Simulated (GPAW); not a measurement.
# Quasiparticle gap of YN (honeycomb monolayer) in GPAW

Aim: the G0W0 gap of YN (honeycomb monolayer) on LDA, step by step.

Method: LDA and many-body steps on it, plane waves, in GPAW 26.7.0.

### Step 1. Set-up

The cell holds 2 atoms: 1 Y and 1 N. Its edges and angles: a = 3.987 Å, b = 3.987 Å, c = 11.400 Å, α = 90.0°, β = 90.0°, γ = 120.0°. Vacuum lies along c.

The start is a generated structure, not a measured one.

### Step 2. Relaxation

This step: GPAW 26.7.0; DFT, LDA, plane waves, PAW.

A relaxation at this level of theory: leftover forces would pass straight into the levels.

The input, run.py:

```python
import json
import numpy as np
from gpaw.mpi import world
from ase import Atoms
from ase.constraints import FixSymmetry
from ase.filters import FrechetCellFilter
from ase.optimize import BFGS
from gpaw import GPAW, PW, FermiDirac

atoms = Atoms(['Y', 'N'],
    cell=[[3.9865393728, 0.0000000000, 0.0000000000],
      [-1.9932696864, 3.4524443700, 0.0000000000],
      [0.0000000000, 0.0000000000, 11.4000000000]],
    scaled_positions=[[0.3333333333, 0.6666666667, 0.4824561404],
      [0.6666666667, 0.3333333333, 0.5175438596]],
    pbc=(True, True, False))
atoms.set_constraint(FixSymmetry(atoms))
atoms.calc = GPAW(mode=PW(700),
    xc='LDA',
    kpts={'size': (9, 9, 1), 'gamma': True},
    occupations=FermiDirac(0.02),
    convergence={'density': 1e-5},
    txt='relax.txt')
steps = []
opt = BFGS(FrechetCellFilter(atoms, mask=[1, 1, 0, 0, 0, 1]), logfile='bfgs.log')
opt.attach(lambda: steps.append([atoms.get_potential_energy(), atoms.cell[:], atoms.positions.copy(), atoms.get_forces()]))
converged = opt.run(fmax=0.03, steps=50)
res = {'converged': bool(converged), 'steps': steps, 'cell': atoms.cell[:], 'frac': atoms.get_scaled_positions()}

if world.rank == 0:
    with open('result.json', 'w') as f:
        json.dump(res, f, default=lambda x: x.tolist())
```

Run with:

```console
mpirun -n 8 gpaw python run.py
```

What it wrote:

```text
Step     Time          Energy          fmax
BFGS:    0       -15.143915        3.555885
BFGS:    1       -15.508383        2.565269
BFGS:    2       -15.771786        1.280807
[...]
BFGS:    7       -15.874742        0.043633
BFGS:    8       -15.874321        0.008950
```

Elapsed: 35 s, on 8 MPI ranks of Arm Neoverse V1, shared host; peak memory 1.8 GiB.

Relaxation path:

| step | energy less that of the first step (eV) | largest force (eV/Å) |
| --- | --- | --- |
| 1 | 0.0000 | 1.6328 |
| 2 | -0.3645 | 1.2686 |
| 3 | -0.6279 | 0.0430 |
| 4 | -0.6854 | 0.3766 |
| 5 | -0.6892 | 0.3247 |
| 6 | -0.7055 | 0.1657 |
| 7 | -0.7235 | 0.0673 |
| 8 | -0.7308 | 0.0165 |
| 9 | -0.7304 | 0.0024 |

The atoms that moved most (Å):

| atom | dx | dy | dz | length |
| --- | --- | --- | --- | --- |
| Y1 | 0.000 | 0.000 | 0.199 | 0.199 |
| N2 | 0.000 | 0.000 | -0.199 | 0.199 |

The relaxed structure:

```cif
data_structure
_symmetry_space_group_name_H-M 'P 1'
_symmetry_Int_Tables_number 1
_cell_length_a 3.7289
_cell_length_b 3.7289
_cell_length_c 11.4000
_cell_angle_alpha 90.000
_cell_angle_beta 90.000
_cell_angle_gamma 120.000
_cell_volume 137.28
loop_
_atom_site_label
_atom_site_type_symbol
_atom_site_fract_x
_atom_site_fract_y
_atom_site_fract_z
_atom_site_occupancy
Y1 Y 0.33333 0.66667 0.49993 1
N2 N 0.66667 0.33333 0.50010 1
```

### Step 3. Ground state

The ground-state density comes first.

The input, run.py:

```python
import json
import numpy as np
from gpaw.mpi import world
from ase import Atoms
from gpaw import GPAW, PW, FermiDirac

atoms = Atoms(['Y', 'N'],
    cell=[[3.7289425649, 0.0000000000, 0.0000000000],
      [-1.8644712824, 3.2293589904, 0.0000000000],
      [0.0000000000, 0.0000000000, 11.4000000000]],
    scaled_positions=[[0.3333333333, 0.6666666667, 0.4999305518],
      [0.6666666667, 0.3333333333, 0.5000985722]],
    pbc=(True, True, False))
calc = GPAW(mode=PW(600),
    xc='LDA',
    kpts={'size': (9, 9, 1), 'gamma': True},
    occupations=FermiDirac(0.001),
    nbands=-7,
    convergence={'density': 1e-6, 'bands': -3},
    maxiter=100,
    txt='gs.txt')
atoms.calc = calc
res = {'energy': atoms.get_potential_energy()}
kpts = calc.get_ibz_k_points()
res['kpts'] = kpts
res['eigenvalues'] = [calc.get_eigenvalues(kpt=k) for k in range(len(kpts))]
res['n_electrons'] = calc.get_number_of_electrons()
calc.write('gs.gpw')

if world.rank == 0:
    with open('result.json', 'w') as f:
        json.dump(res, f, default=lambda x: x.tolist())
```

Run with:

```console
mpirun -n 8 gpaw python run.py
```

What it wrote:

```text
__  _  _
 | _ |_)|_||  |
 |__||  | ||/\| - 26.7.0

Input parameters:
  mode=PW(ecut=600.0),
  convergence={'density': 1e-06, 'bands': -3},
  kpts=MonkhorstPack(size=(9, 9, 1), gamma=True),
  maxiter=100,
  nbands=-7,
  occupations=Occupations(name='fermi-dirac', width=0.001, fixmagmom=False),
  xc=XC(name='LDA')
  [... matrices ...]
Diagonalizing LCAO Hamiltonian
Converting LCAO to pw mode

        Y  N

Atoms  # Å, Bohr magnetons
|   | symbol |         x |        y |        z |    initial magnetic moments |
| 0 |      Y | -0.000000 | 2.152906 | 5.699208 | ( 0.0000,  0.0000,  0.0000) |
| 1 |      N |  1.864471 | 1.076453 | 5.701124 | ( 0.0000,  0.0000,  0.0000) |

Unit cell  # Å
| periodic |         x |        y |         z |   lengths |     angles |
|      yes |  3.728943 | 0.000000 |  0.000000 |  3.728943 |  90.000000 |
|      yes | -1.864471 | 3.229359 |  0.000000 |  3.728943 |  90.000000 |
|       no |  0.000000 | 0.000000 | 11.400000 | 11.400000 | 120.000000 |

Number of symmetries: 6
Symmetry operations  # r_c * U_cc + t_c -> r_c
|   | kind |            matrix            |
| 0 |  σ   |  1, 1, 0,  0,-1, 0,  0, 0, 1 |
| 1 |  E   |  1, 0, 0,  0, 1, 0,  0, 0, 1 |
| 2 |  C3  |  0, 1, 0, -1,-1, 0,  0, 0, 1 |
| 3 |  σ   |  0,-1, 0, -1, 0, 0,  0, 0, 1 |
| 4 |  σ   | -1, 0, 0,  1, 1, 0,  0, 0, 1 |
| 5 |  C3  | -1,-1, 0,  1, 0, 0,  0, 0, 1 |

BZ-sampling:
  Number of BZ points: 81
  Number of IBZ points: 12

  Monkhorst-Pack size: [9, 9, 1]
  Monkhorst-Pack shift: [0, 0, 0]

K-points  # in reciprocal-cell coordinates
|     |                                coordinates |     weight |
|   0 | (  0.00000000,   0.00000000,   0.00000000) | 0.01234568 |
|   1 | (  0.11111111,   0.00000000,   0.00000000) | 0.07407407 |
|   2 | (  0.22222222,  -0.11111111,   0.00000000) | 0.07407407 |
|   3 | (  0.22222222,   0.00000000,   0.00000000) | 0.07407407 |
|   4 | (  0.33333333,  -0.11111111,   0.00000000) | 0.14814815 |
|   5 | (  0.33333333,   0.00000000,   0.00000000) | 0.07407407 |
|   6 | (  0.33333333,   0.33333333,   0.00000000) | 0.02469136 |
|   7 | (  0.44444444,  -0.22222222,   0.00000000) | 0.07407407 |
|   8 | (  0.44444444,  -0.11111111,   0.00000000) | 0.14814815 |
|   9 | (  0.44444444,   0.00000000,   0.00000000) | 0.07407407 |
| ... |                                            |            |
|  11 | (  0.44444444,   0.44444444,   0.00000000) | 0.07407407 |

Plane wave coefficients: 4611
Cutoff: 600.0 eV

Spin-components: 1 (collinear spins)
Bands:           15
Projectors:      11
Spin-degeneracy: 2
Datatype:        complex128

  Storage: CPU
  Wave functions: 13_245_120 bytes (1_655_640 per core)
  Projectors: 19_426_176 bytes (2_428_272 per core)
  [... matrices ...]
Parallelization:
  kpt:    4
  domain: 2
  band:   1

Density:
  Valence electrons: 16.0
  Components: 1
  Grid points: [24 24 70]
  Charge: 0.0  # |e|

Potential:
  Grid points: [24 24 70]

species:
  Y:
    name:    Yttrium
    Z:       39.0
    valence: 11
    core:    28
    charge:  0.0  # [|e|]
    compensation charges:
      type: gauss
      rc: 0.40  # [Å]
      lmax: 2
    cutoffs:
      filter: 2.39  # [Å]
      core: 1.70  # [Å]
    projectors
    | kind |    occ | energy [eV] | rcut [Å] |
    |   4s |  2.000 |     -47.976 |    1.328 |
    |   5s |  2.000 |      -4.228 |    1.328 |
    |   4p |  6.000 |     -27.951 |    1.318 |
    |   5p |  0.000 |      -1.496 |    1.318 |
    |   4d |  1.000 |      -2.645 |    1.286 |
    |    d |        |      24.567 |    1.286 |

    Using partial waves for Y as LCAO basis

  N:
    name:    Nitrogen
    Z:       7.0
    valence: 5
    core:    2
    charge:  0.0  # [|e|]
    compensation charges:
      type: gauss
      rc: 0.18  # [Å]
      lmax: 2
    cutoffs:
      filter: 1.11  # [Å]
      core: 0.96  # [Å]
    projectors
    | kind |    occ | energy [eV] | rcut [Å] |
    |   2s |  2.000 |     -18.420 |    0.603 |
    |   2p |  3.000 |      -7.237 |    0.529 |
    |    s |        |       8.791 |    0.603 |
    |    p |        |      19.974 |    0.529 |
    |    d |        |       0.000 |    0.577 |

    Using partial waves for N as LCAO basis

Reference energy: -93458.760867  # eV

eigensolver:
  PPCG
  Converge bands: -3
  niter=2

density mixing:
  MSR1-Mixer
  Pratt-step length: 0.05
  Maximum mixing coefficient: 0.75
  Old densities: 10
  SVD Regularization: 0.005
  Good broyden scale: 1.0
  Trust region scale: 1.0
  Backstep threshold: 4.0
  History deletion threshold: 6.0
  Fourier metric: weight=20.0, sigma=0.015

occupation numbers:
  Fermi-Dirac:
    width: 0.0010  # eV

poisson solver:
  ecut: 4800.0  # eV

xc functional:
  name: None

Initialization done in: 0.915 s

convergence criteria:
- Maximum integral of absolute [dens]ity change: 1e-06 electrons / valence electron
- Maximum [total energy] change in last 3 cyles: 0.0005 eV / valence electron
- Maximum integral of absolute [eigenst]ate change: 4e-08 eV^2 / valence electron
maximum number of iterations: 100

SCF iterations
|iter     |     time |      energy | eigst |  dens |
|iter:   1|  |  -20.777734 | +0.43 |       |
|iter:   2|  |  -19.314492 | -0.97 | -0.68 |
|iter:   3|  |  -15.929382 | +0.14 | -0.74 |
|iter:   4|  |  -15.779693 | -0.70 | -1.22 |
|iter:   5|  |  -15.739818 | -1.24 | -1.49 |
|iter:   6|  |  -15.737209 | -2.40 | -2.18 |
|iter:   7|  |  -15.737466c| -3.39 | -2.52 |
|iter:   8|  |  -15.737439c| -4.53 | -3.15 |
|iter:   9|  |  -15.737439c| -5.47 | -3.92 |
|iter:  10|  |  -15.737439c| -6.47 | -4.32 |
|iter:  11|  |  -15.737439c| -7.20 | -4.73 |
|iter:  12|  |  -15.737439c| -7.77c| -5.57 |
|iter:  13|  |  -15.737439c| -8.26c| -6.21c|

Converged in 13 steps
SCF loop duration: 3.482 s (0.268 s/step)
Energy contributions relative to reference atoms: (reference = -93458.760867)
  [... matrices ...]
Energy contributions:
  Kinetic:          13.933257
  Coulomb:         -12.950170
  Zero:             -0.320730
  External:          0.000000
  Xc:              -16.399795
  Entropy:          -0.000000
  Spinorbit:         0.000000
  ----------------------------
  Free energy:     -15.737439
  Extrapolated:    -15.737439

dipole moment: (-3.428769, 1.979602, -0.001396)  # |e|*Ang

Fermi level: -0.429
Eigenvalues  # (at kpt = [0.000, 0.000, 0.000])
| band index |      eig [eV] | occ [0-2] |
|          0 |       -41.691 |     2.000 |
|          1 |       -22.186 |     2.000 |
|          2 |       -21.570 |     2.000 |
|          3 |       -21.570 |     2.000 |
|          4 |       -12.644 |     2.000 |
|          5 |        -2.946 |     2.000 |
|          6 |        -2.946 |     2.000 |
|          7 |        -1.968 |     2.000 |
|          8 |        -0.258 |     0.000 |
|          9 |         2.101 |     0.000 |
|         10 |         2.634 |     0.000 |
|         11 |         4.037 |     0.000 |
|         12 |         4.103 |     0.000 |
|         13 |         4.103 |     0.000 |
|         14 |         5.863 |     0.000 |

Gap: 0.593 eV
Transition (v -> c):
  (s=0, k=6, n=7, [0.33, 0.33, 0.00]) -> (s=0, k=0, n=8, [0.00, 0.00, 0.00])
Direct/indirect transitions are different
Direct gap: 1.710 eV
Transition at: (s=0, k=0, n=7, [0.00, 0.00, 0.00])
vacuum-level: 2.481  # V
# Writing to gs.gpw (mode='')
  [... matrices ...]
```

It took 6.3 s on 8 MPI ranks; peak memory 1.4 GiB; 50 s of CPU time.

Numbers from this step:

```yaml
total_energy: -15.74 eV
gap: 0.5926 eV
k_of_the_valence_top: 0.3333, 0.3333, 0
k_of_the_conduction_bottom: 0, 0, 0
least_direct_gap: 1.710 eV
```

The gap is indirect, with the least direct gap 1.12 eV higher.

### Step 4. Empty states on the mesh, 9×9×1 mesh, 233 bands

The sums over transitions need many empty states on a uniform mesh; this step solves for them.

The input, run.py:

```python
import json
import numpy as np
from gpaw.mpi import world
from gpaw import GPAW

calc = GPAW('gs.gpw').fixed_density(kpts={'size': (9, 9, 1), 'gamma': True},
    nbands=271,
    convergence={'bands': 233},
    txt='nscf.txt')
calc.write('full.gpw', mode='all')
res = {}
kpts = calc.get_ibz_k_points()
res['kpts'] = kpts
res['eigenvalues'] = [calc.get_eigenvalues(kpt=k) for k in range(len(kpts))]
res['n_electrons'] = calc.get_number_of_electrons()

if world.rank == 0:
    with open('result.json', 'w') as f:
        json.dump(res, f, default=lambda x: x.tolist())
```

Run with:

```console
mpirun -n 8 gpaw python run.py
```

What it wrote:

```text
Diagonalizing LCAO Hamiltonian
Converting LCAO to pw mode
convergence criteria:
- Maximum integral of absolute [eigenst]ate change: 4e-08 eV^2 / valence electron
maximum number of iterations: 100

SCF iterations
|iter     |     time |      energy | eigst |  dens |
|iter:   1|  |             | +4.80 |       |
|iter:   2|  |             | +3.60 |       |
|iter:   3|  |             | +2.49 |       |
[...]
|iter:  15|  |             | -6.98 |       |
|iter:  16|  |             | -7.29 |       |
|iter:  17|  |             | -7.64c|       |
SCF steps: 17
  __  _  _
 | _ |_)|_||  |
 |__||  | ||/\| - 26.7.0

Input parameters:
  mode=PW(ecut=600.0),
  convergence={'bands': 233},
  gpts=array([24, 24, 70]),
  kpts=MonkhorstPack(size=(9, 9, 1), gamma=True),
  maxiter=100,
  nbands=271,
  occupations=Occupations(name='fermi-dirac', width=0.001, fixmagmom=False),
  parallel={},
  xc=XC(name='LDA')
# Writing to full.gpw (mode='all')
  [... matrices ...]

timing:  # [seconds]
  Total: 0.158  # ━━━━━━━━━━━━━━━━━━━━━━━━━━━━━━━━━━━━━━━━━━━━━━━━━━━━━━━━━━━
```

It took 1.9 min on 8 MPI ranks; peak memory 1.9 GiB.

This step gave:

```yaml
gap: 0.5926 eV
k_of_the_valence_top: 0.3333, 0.3333, 0
k_of_the_conduction_bottom: 0, 0, 0
least_direct_gap: 1.710 eV
k_points_computed: 12
lowest_point_of_the_top_converged_band_above_the_valence_top: 77.6435 eV
```

On this mesh the gap is 0.593 eV.

[end of part 1 of 2]

[Paths, hosts, dates, memory and timing lines, banners, echoed tables and standing remarks are left out of the program output.]

[Logs are printed without paths, hosts, clocks, repeated set-up lines and the standing remarks that a program may print on its own settings, such as how far it seeks lower states.]

[Runs of the session that timed out or met a known fault of the program may be left out.]

[Hosts, paths, dates, database ids (printed as entryN), source tags and the programs' standing remarks are cut or masked in the printed files.]
